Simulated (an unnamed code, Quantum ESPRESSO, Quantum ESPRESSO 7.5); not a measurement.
# Charging germanene, 1 layer

Aim: potential against charge for germanene, 1 layer facing a metal electrode, and the capacitance that follows.

Program: Quantum ESPRESSO 7.5. Level of theory: plane-wave DFT, PBE, GBRV ultrasoft pseudopotentials (geometry by the unnamed code with PAW datasets; geometry under PBE). Results are calculated unless marked as measured.

## (1) Set-up

The cell holds 2 atoms: 2 Ge. Cell: a = 4.060 Å, b = 4.060 Å, c = 16.690 Å, α = 90.0°, β = 90.0°, γ = 120.0°. It derives from Ge. Vacuum lies along c.

## (2) Relaxation with the unnamed code

The geometry comes first, from a plane-wave PAW code, so that the later runs on this slab share one structure.

File input.yaml:

```yaml
crystal:
  lattice:
    - [4.06, 0.0, 0.0]
    - [-2.03, 3.5160631394, 0.0]
    - [0.0, 0.0, 16.69]
  atoms:
    - { symbol: Ge, position: [0.6666666667, 0.3333333333, 0.4793289395] }
    - { symbol: Ge, position: [0.3333333333, 0.6666666667, 0.5206710605] }
kpoints:
  mp_grid: { grid: [12, 12, 1] }
hamiltonian:
  xc: pbe
scf:
  occupations: { method: fermi_dirac, width: 0.05 }
  convergence: { dr2_threshold: 1.0e-08 }
efield:
  axis: 3
  dipole_correction: true
  ramp_position: 0.97
  ramp_width: 0.04
relax:
  f_tol: 0.01
  cell: { fix: [c, alpha, beta] }
output:
  write_potential: true
  write_density: true
  volumetric_format: npy
```

The run is started by

```sh
$ dft run input.yaml --threads 8 --pin off --max-ram 16384MiB --backend cpu --events-out ev --progress --plain --runs-dir out
```

Numbers of over 12 decimals in the logs are rounded to 6 here.

The log of the run:

```text
Warning: relax.cell: scf.convergence.dr2_threshold = 1e-8 eV is looser than the 2e-10 eV advised for a relaxation that steers and ends on the stress (1e-10 eV for each atom of the cell: 2). What an SCF threshold leaves in a stress goes as its square root, and in the free energy as the threshold itself, and one threshold admits the most on a small cell: [figures from the program's tests cut] Set scf.convergence.dr2_threshold to 2e-10 eV or tighter. The threshold is an SCF's pass mark: one that does not reach it within its budget of iterations ends unconverged, or closes short of it on a stop that the run arms, and scf.convergence.dr2_threshold's page says what that costs each kind of run
Engine: dft, aarch64-unknown-linux-gnu
Pseudopotentials: kind: paw
Pseudopotential: Ge, paw, valence charge 14, recommended cutoff 420 eV (normal), Ge.paw
Functional definition: PBE
  parameter kappa = 0.804
  parameter beta = 0.066725
  exchange = pbe_x(kappa = kappa, mu = beta*pi^2/3)
  correlation = pbe_c(beta = beta)
Crystal: 2 atoms, lattice volume = 238.253 Å³
Basis set: ecut = 420 eV, 4651 PW (Γ), exchange–correlation on 60×60×240 points (8 copies of the dense FFT grid, shifted against one another)
Bands: 18, of which v1, the nominal top of the filled ones, is band 14 counted from 1 (13 counted from 0)
Symmetry: 6 space group operations
k-points: 19 of 144 (time reversal used)
Non-local potential: Ge, projectors of the file, l = 0: 2, l = 1: 2, l = 2: 3, l = 3: 1
PAW form: soft (Blöchl's): semilocal exchange-correlation on the pseudo side does not see the compensation charge
PAW one-centre angular grid: Ge, 590 points (default); XC on 64 Gauss nodes
Initial density: superposition of atomic densities (neutral atoms: chi_scale 0, normalization atom), corrected by the library's trained network
Initial wavefunctions: pseudopotential atomic-orbital guess
Functional: x = pbe(κ = 0.804, μ = 0.219515), c = pbe(β = 0.066725)
SCF iter   1: F=—  HF=-8589.010304 eV  |F-HF|=—  |Δ(HF+E_count)|=         —  Δρ=1.01e-3  dr2=3.51e-3  ethr=1.77e-3  p=0.000 e·Å  D=7.65e-5 V/Å  ΔV_dip=-0.00 eV  dr2_dipole=2.89e-8  V_vac-E_F(+/−)=4.44/4.45 eV  ⟨swp⟩=6.4  Hψ=1754  notcnv=0
efield: sawtooth ramp at fractional position 0.9700 (set: `efield.ramp_position`, or a place that a band, a saddle search or an elastic batch's reference lends), width 0.0400; the density the first Hamiltonian is built on has a dipole p = 0.000 e·Å; the dipole correction subtracts the counter field D = 7.65e-5 V/Å, which shifts the + side's vacuum level by -0.00 eV against the − side's; the planar-averaged density in the ramp window peaks in size at 1.5e-5 e/Å³
preconditioner: auto → LDOS  [metal: Δε(μ)=0.000 eV  Ē_g=8.395 eV  σ=0.050 eV  W_gap=0.00  n_scr=28 (ndim 8)  ℏωp=6.8 eV  f_vac=0.727  D(μ)=0.28/eV (n_scr^D=2)  β→1.0]
SCF iter   2: F=—  HF=-8589.010188 eV  |F-HF|=—  |Δ(HF+E_count)|=   1.16e-4  Δρ=4.81e-4  dr2=4.14e-4  ethr=1.25e-5  p=-0.000 e·Å  D=-4.24e-5 V/Å  ΔV_dip=0.00 eV  dr2_dipole=6.82e-8  V_vac-E_F(+/−)=4.48/4.48 eV  ⟨swp⟩=2.1  Hψ=837  notcnv=0
SCF iter   3: F=—  HF=-8589.010056 eV  |F-HF|=—  |Δ(HF+E_count)|=   1.32e-4  Δρ=1.24e-4  dr2=4.00e-5  ethr=1.48e-6  p=0.000 e·Å  D=5.53e-5 V/Å  ΔV_dip=-0.00 eV  dr2_dipole=5.89e-8  V_vac-E_F(+/−)=4.48/4.48 eV  ⟨swp⟩=2.0  Hψ=645  notcnv=0
SCF iter   4: F=—  HF=-8589.010017 eV  |F-HF|=—  |Δ(HF+E_count)|=   3.95e-5  Δρ=3.39e-5  dr2=2.67e-6  ethr=1.43e-7  p=-0.000 e·Å  D=-1.03e-5 V/Å  ΔV_dip=0.00 eV  dr2_dipole=9.72e-9  V_vac-E_F(+/−)=4.47/4.47 eV  ⟨swp⟩=2.0  Hψ=609  notcnv=0
SCF iter   5: F=—  HF=-8589.010023 eV  |F-HF|=—  |Δ(HF+E_count)|=   6.87e-6  Δρ=6.35e-6  dr2=1.13e-7  ethr=9.54e-9  p=0.000 e·Å  D=2.01e-5 V/Å  ΔV_dip=-0.00 eV  dr2_dipole=4.09e-9  V_vac-E_F(+/−)=4.47/4.47 eV  ⟨swp⟩=2.0  Hψ=609  notcnv=0
SCF iter   6: F=—  HF=-8589.010024 eV  |F-HF|=—  |Δ(HF+E_count)|=   1.94e-7  Δρ=2.15e-6  dr2=1.60e-8  ethr=3.57e-11  p=0.000 e·Å  D=5.00e-7 V/Å  ΔV_dip=-0.00 eV  dr2_dipole=1.58e-9  V_vac-E_F(+/−)=4.47/4.47 eV  ⟨swp⟩=9.0  Hψ=1969  notcnv=0
SCF iter   7: F=-8589.010024 eV  HF=-8589.010024 eV  |F-HF|=5.81e-9  |Δ(HF+E_count)|=   2.77e-8  Δρ=9.62e-7  dr2=9.60e-9  ethr=3.57e-11  p=0.000 e·Å  D=1.59e-5 V/Å  ΔV_dip=-0.00 eV  dr2_dipole=1.72e-9  V_vac-E_F(+/−)=4.47/4.47 eV  ⟨swp⟩=8.0  Hψ=1880  notcnv=0
SCF 1 converged in 7 iterations: F = -8589.010024 eV  dr2 = 9.60e-9
  greatest PAW one-centre occupation: 0.998 electrons in one spin orbital (limit 2), on the Ge atom at site 0 (counted from 0), in its partial waves of l = 2
relax step   1: F+E_penalty+E_count = -8589.01002363 eV  Δ(F+E_penalty+E_count) = +0.000e0 eV  max|allowed force component| = 6.437e-2 eV/Å  Δτ_max = 0.0000 Å  P = -0.130 GPa  Ω = 238.253 Å³  fix = [c, alpha, beta]  reactions: c -0.030 GPa  (7 SCF iters, accepted)
Crystal: 2 atoms, lattice volume = 237.238 Å³
Basis set: ecut = 420 eV, 4615 PW (Γ), exchange–correlation on 60×60×240 points (8 copies of the dense FFT grid, shifted against one another)
Initial density: handed on by an earlier stage of this run
Initial wavefunctions: those handed on with the density
iter 1 solved again at ethr=1.59e-7 eV; its pass at ethr=3.10e-3 eV (dr2=4.46e-5 eV) is discarded
SCF iter   1: F=—  HF=-8589.011280 eV  |F-HF|=—  |Δ(HF+E_count)|=         —  Δρ=1.65e-4  dr2=4.27e-5  ethr=1.59e-7  p=0.000 e·Å  D=1.72e-5 V/Å  ΔV_dip=-0.00 eV  dr2_dipole=1.78e-9  V_vac-E_F(+/−)=4.47/4.47 eV  ⟨swp⟩=3.0  Hψ=2074  notcnv=0
efield: sawtooth ramp at fractional position 0.9700 (set: `efield.ramp_position`, or a place that a band, a saddle search or an elastic batch's reference lends), width 0.0400; the density the first Hamiltonian is built on has a dipole p = 0.000 e·Å; the dipole correction subtracts the counter field D = 1.72e-5 V/Å, which shifts the + side's vacuum level by -0.00 eV against the − side's; the planar-averaged density in the ramp window peaks in size at 1.3e-5 e/Å³
preconditioner: auto → LDOS  [metal: Δε(μ)=0.000 eV  Ē_g=8.438 eV  σ=0.050 eV  W_gap=0.00  n_scr=28 (ndim 8)  ℏωp=6.8 eV  f_vac=0.725  D(μ)=0.28/eV (n_scr^D=2)  β→1.0]
SCF iter   2: F=—  HF=-8589.011277 eV  |F-HF|=—  |Δ(HF+E_count)|=   2.93e-6  Δρ=4.11e-5  dr2=4.89e-6  ethr=1.53e-7  p=-0.000 e·Å  D=-4.36e-6 V/Å  ΔV_dip=0.00 eV  dr2_dipole=5.06e-9  V_vac-E_F(+/−)=4.47/4.47 eV  ⟨swp⟩=2.5  Hψ=594  notcnv=0
[...]
efield: sawtooth ramp at fractional position 0.9700 (set: `efield.ramp_position`, or a place that a band, a saddle search or an elastic batch's reference lends), width 0.0400; the density the first Hamiltonian is built on has a dipole p = 0.000 e·Å; the dipole correction subtracts the counter field D = 1.37e-5 V/Å, which shifts the + side's vacuum level by -0.00 eV against the − side's; the planar-averaged density in the ramp window peaks in size at 1.3e-5 e/Å³
preconditioner: auto → LDOS  [metal: Δε(μ)=0.486 eV  Ē_g=22.382 eV  σ=0.050 eV  W_gap=0.50  n_scr=28 (ndim 8)  ℏωp=12.8 eV  f_vac=0.726  D(μ)=0.28/eV (n_scr^D=2)  β→1.0]
SCF iter   2: F=—  HF=-8589.011575 eV  |F-HF|=—  |Δ(HF+E_count)|=   1.40e-5  Δρ=5.04e-5  dr2=9.71e-6  ethr=1.50e-7  p=0.000 e·Å  D=2.29e-6 V/Å  ΔV_dip=-0.00 eV  dr2_dipole=1.41e-9  V_vac-E_F(+/−)=4.47/4.47 eV  ⟨swp⟩=2.4  Hψ=593  notcnv=0
SCF iter   3: F=—  HF=-8589.011578 eV  |F-HF|=—  |Δ(HF+E_count)|=   3.38e-6  Δρ=8.59e-6  dr2=1.77e-7  ethr=3.47e-8  p=0.000 e·Å  D=1.46e-5 V/Å  ΔV_dip=-0.00 eV  dr2_dipole=7.42e-10  V_vac-E_F(+/−)=4.47/4.47 eV  ⟨swp⟩=2.9  Hψ=609  notcnv=0
SCF iter   4: F=—  HF=-8589.011578 eV  |F-HF|=—  |Δ(HF+E_count)|=   8.25e-9  Δρ=1.98e-6  dr2=9.58e-9  ethr=3.57e-11  p=0.000 e·Å  D=4.34e-6 V/Å  ΔV_dip=-0.00 eV  dr2_dipole=6.96e-10  V_vac-E_F(+/−)=4.47/4.47 eV  ⟨swp⟩=6.9  Hψ=2222  notcnv=0
SCF iter   5: F=-8589.011578 eV  HF=-8589.011578 eV  |F-HF|=7.79e-10  |Δ(HF+E_count)|=   5.87e-9  Δρ=5.91e-7  dr2=8.99e-10  ethr=3.42e-11  p=0.000 e·Å  D=1.11e-5 V/Å  ΔV_dip=-0.00 eV  dr2_dipole=8.60e-11  V_vac-E_F(+/−)=4.47/4.47 eV  ⟨swp⟩=7.6  Hψ=1864  notcnv=0
SCF 3 converged in 5 iterations: F = -8589.011578 eV  dr2 = 8.99e-10
relax step   3: F+E_penalty+E_count = -8589.01157826 eV  Δ(F+E_penalty+E_count) = -2.966e-4 eV  max|allowed force component| = 4.422e-4 eV/Å  Δτ_max = 0.0010 Å  P = +0.002 GPa  Ω = 236.248 Å³  energy of the carried Pulay correction = +6.303e-5 eV  fix = [c, alpha, beta]  reactions: c -0.000 GPa  (5 SCF iters, accepted)
Initial wavefunctions: pseudopotential atomic-orbital guess (no wavefunctions were taken with the density)
iter 1 solved again at ethr=1.54e-7 eV; its pass at ethr=3.10e-3 eV (dr2=4.31e-5 eV) is discarded
SCF iter   1: F=—  HF=-8589.011519 eV  |F-HF|=—  |Δ(HF+E_count)|=         —  Δρ=2.42e-6  dr2=3.47e-9  ethr=1.54e-7  p=0.000 e·Å  D=1.11e-5 V/Å  ΔV_dip=-0.00 eV  dr2_dipole=8.62e-11  V_vac-E_F(+/−)=4.47/4.47 eV  ⟨swp⟩=3.7  Hψ=2752  notcnv=0
efield: sawtooth ramp at fractional position 0.9700 (set: `efield.ramp_position`, or a place that a band, a saddle search or an elastic batch's reference lends), width 0.0400; the density the first Hamiltonian is built on has a dipole p = 0.000 e·Å; the dipole correction subtracts the counter field D = 1.11e-5 V/Å, which shifts the + side's vacuum level by -0.00 eV against the − side's; the planar-averaged density in the ramp window peaks in size at 1.3e-5 e/Å³
eigensolver tolerance schedule: the retry pair's looser diagonalisation over-reported the residual by 12436.95 of it (diagonalisation noise at 1.62 of the residual, at the tolerance the schedule requests for it); recorded, not acted on — ethr = c·dr2/N_el stays at c = 1.0e-1
preconditioner: auto → LDOS  [metal: Δε(μ)=0.481 eV  Ē_g=22.378 eV  σ=0.050 eV  W_gap=0.50  n_scr=28 (ndim 8)  ℏωp=12.8 eV  f_vac=0.725  D(μ)=0.28/eV (n_scr^D=2)  β→1.0]
SCF iter   2: F=—  HF=-8589.011519 eV  |F-HF|=—  |Δ(HF+E_count)|=   5.34e-7  Δρ=9.30e-7  dr2=2.29e-9  ethr=1.24e-11  p=0.000 e·Å  D=6.34e-6 V/Å  ΔV_dip=-0.00 eV  dr2_dipole=2.49e-10  V_vac-E_F(+/−)=4.47/4.47 eV  ⟨swp⟩=8.3  Hψ=2639  notcnv=0
SCF iter   3: F=-8589.011519 eV  HF=-8589.011519 eV  |F-HF|=1.74e-9  |Δ(HF+E_count)|=   1.43e-9  Δρ=5.39e-7  dr2=1.12e-9  ethr=8.16e-12  p=0.000 e·Å  D=1.17e-5 V/Å  ΔV_dip=-0.00 eV  dr2_dipole=1.51e-10  V_vac-E_F(+/−)=4.47/4.47 eV  ⟨swp⟩=5.4  Hψ=2014  notcnv=0
SCF 4 converged in 3 iterations: F = -8589.011519 eV  dr2 = 1.12e-9
relax step   4: F+E_penalty+E_count = -8589.01151944 eV  Δ(F+E_penalty+E_count) = +5.882e-5 eV  max|allowed force component| = 4.301e-4 eV/Å  Δτ_max = 0.0000 Å  P = +0.002 GPa  Ω = 236.248 Å³  fix = [c, alpha, beta]  reactions: c -0.000 GPa  stress off target by 3.26e-3 GPa on what of the cell is left free  SCF on the basis re-selected at this cell (its energy is not comparable with the rows above)  (3 SCF iters)
basis re-selected at this cell: Δ(F+E_penalty+E_count) = +5.882e-5 eV, ΔP = -0.000 GPa vs the last step (what re-selecting the basis moved, of the pressure what is left beyond the Pulay correction that the steps carried, after the strain that the cell walked since its last selection, with what the two solves' SCF thresholds leave and, on support functions, any second-order correction that the steps lacked; it is no m [...]
WARN: The output density's exchange-correlation potential varies sharply where the density is thin. Do not read a vacuum level from v_tot or v_xc, or from such a field of the output density. On a cell that repeats whose density bears no net charge and no dipole along the vacuum's axis use v_es (v_loc + v_h of the components); under efield.dipole_correction with no amplitude use v_es + v_field, which holds any externa [...]
SCF converged after 3 iterations
Free energy (F): -8589.011519 eV
Harris-Foulkes:  -8589.011519 eV  (|F-HF|=1.74e-9)
Internal energy: -8589.009584 eV  (E = F + TS)
E sigma→0 (E₀):  -8589.010552 eV
Entropy (-TS):   -0.001935 eV (-0.968 meV/atom)
Fermi energy:    -2.021045 eV
Dipole field:    D = -0.000003 V/Å  (p = -0.000005 e·Å, saw-weighted, corrected)
Work function:   Φ+ = 4.4678 eV   Φ− = 4.4677 eV
Levels:          The Fermi level and band energies are counted from a zero that moves with the ramp; work functions are not
--- Per-component energies (eV) ---
  E_band       = -583.391400
  E_kinetic    = 219.987559
  E_local      = -15560.008279  (includes V_loc(G=0)·N_el)
  E_nonlocal   = 834.227925
  E_hartree    = 7334.793852
  E_xc         = -149.451009
  E_vxc        = -126.710439  (∫ρ·V_xc dr)
  E_paw        = -4036.755224  (= ΣΔE_a)
  E_vpaw       = -620.474407  (= ΣTr[D̂ρ^β])
  E_aug_tail   = 0.000609  (compensation charges beyond the density's cutoff)
  E_efield     = 0.000000  (sawtooth field / dipole correction)
  E_vefield    = 0.000016  (∫n·V_field dr)
  E_ewald      = 2768.194983
  E_smearing   = -0.001935  (= −TS)
  E_closure    = -0.000000  (closes the sum)
  Σ components = -8589.011519   (vs F -8589.011519, Δ=0.00e0)
--- Forces (eV/Å), atoms counted from 1 ---
  atom   1  Ge    -0.00000000     0.00000000     0.00043724
  atom   2  Ge     0.00000000    -0.00000000    -0.00042302
  max |Σ_I F_I| component: 1.42e-5 eV/Å
--- Stress (GPa, compression-positive) ---
        0.003264       0.000000       0.000000
        0.000000       0.003264      -0.000000
        0.000000      -0.000000      -0.000052
  P = ⅓ Tr σ = 0.0022 GPa (0.022 kbar)
--- Band table (eV; the first three rows and the last of 19) ---
  k-point 0: bands = [... 10 lower, -13.2832, -5.5401, -2.5025, -2.5025, -1.5514, 0.3008, 1.8333, 1.8333]
  k-point 1: bands = [... 10 lower, -13.2076, -5.6010, -3.3638, -2.6597, -0.6813, 0.3358, 1.7362, 2.1212]
  k-point 2: bands = [... 10 lower, -12.9824, -6.0142, -4.0992, -3.0215, -0.0701, 0.3952, 1.9894, 2.6328]
  k-point 18: bands = [... 10 lower, -10.2562, -10.2561, -5.7425, -2.0210, -2.0210, 2.3941, 4.1899, 4.1899]
--- Relaxed structure (3 steps of the walk, 3 accepted, 1 SCFs on fresh bases) ---
  F+E_penalty+E_count = -8589.01151944 eV   max|allowed force component| = 4.301e-4 eV/Å   (the final SCF, on the basis selected at the relaxed cell)
  cell:  # Å, volume = 236.2476 Å³
    - [4.042875, 0, 0]
    - [-2.021437, 3.501232, 0]
    - [0, 0, 16.69]
  atoms:
    - { symbol: Ge, position: [0.666667, 0.333333, 0.479673] }
    - { symbol: Ge, position: [0.333333, 0.666667, 0.520327] }
```

Elapsed: 3 s, on 8 threads of Arm Neoverse V2, shared host; peak memory 0.61 GiB; 20 s of CPU time.

The steps of the relaxation:

```csv
step,energy less that of the first step (eV),largest force component (eV/Å),pressure (GPa),volume (Å³)
1,0.0000,0.0644,-0.13,238.25
2,-0.0013,0.0179,-0.06,237.24
3,-0.0016,0.0004,0.00,236.25
4*,-0.0015,0.0004,0.00,236.25
```

Relaxation steps marked * repeat the geometry before them on a plane-wave basis chosen anew for their cell, so energy and pressure can jump there.

```csv
cell as run,before,after,change
a (Å),4.060,4.043,-0.4 %
b (Å),4.060,4.043,-0.4 %
```

Final coordinates:

```
Ge
1.0
     4.04287    0.00000    0.00000
    -2.02144    3.50123    0.00000
     0.00000    0.00000   16.69000
Ge
2
Direct
  0.66667 0.33333 0.47967
  0.33333 0.66667 0.52033
```

This step gave:

```
free energy                     : -8589.0115 eV
energy at zero smearing         : -8589.0106 eV
smearing term TS                : 0.001935 eV
Fermi energy                    : -2.021 eV
gap by band count               : 1.24e-5 eV
symmetry operations             : 6
work function of the upper face : 4.468 eV
work function of the lower face : 4.468 eV
dipole along the normal         : -4.57e-6 e·Å
```

(Part 1 of 5 ends here.)

[Logs are printed without paths, hosts, clocks, repeated set-up lines and the standing remarks that a program may print on its own settings, such as how far it seeks lower states.]

[Hosts, paths, dates, database ids (printed as entryN), source tags and the programs' standing remarks are cut or masked in the printed files.]

[Maps of the electrostatic potential energy from the unnamed code leave out the sawtooth potential of an applied field or a dipole correction, so their vacuum need not be flat; planar profiles and work functions include it.]
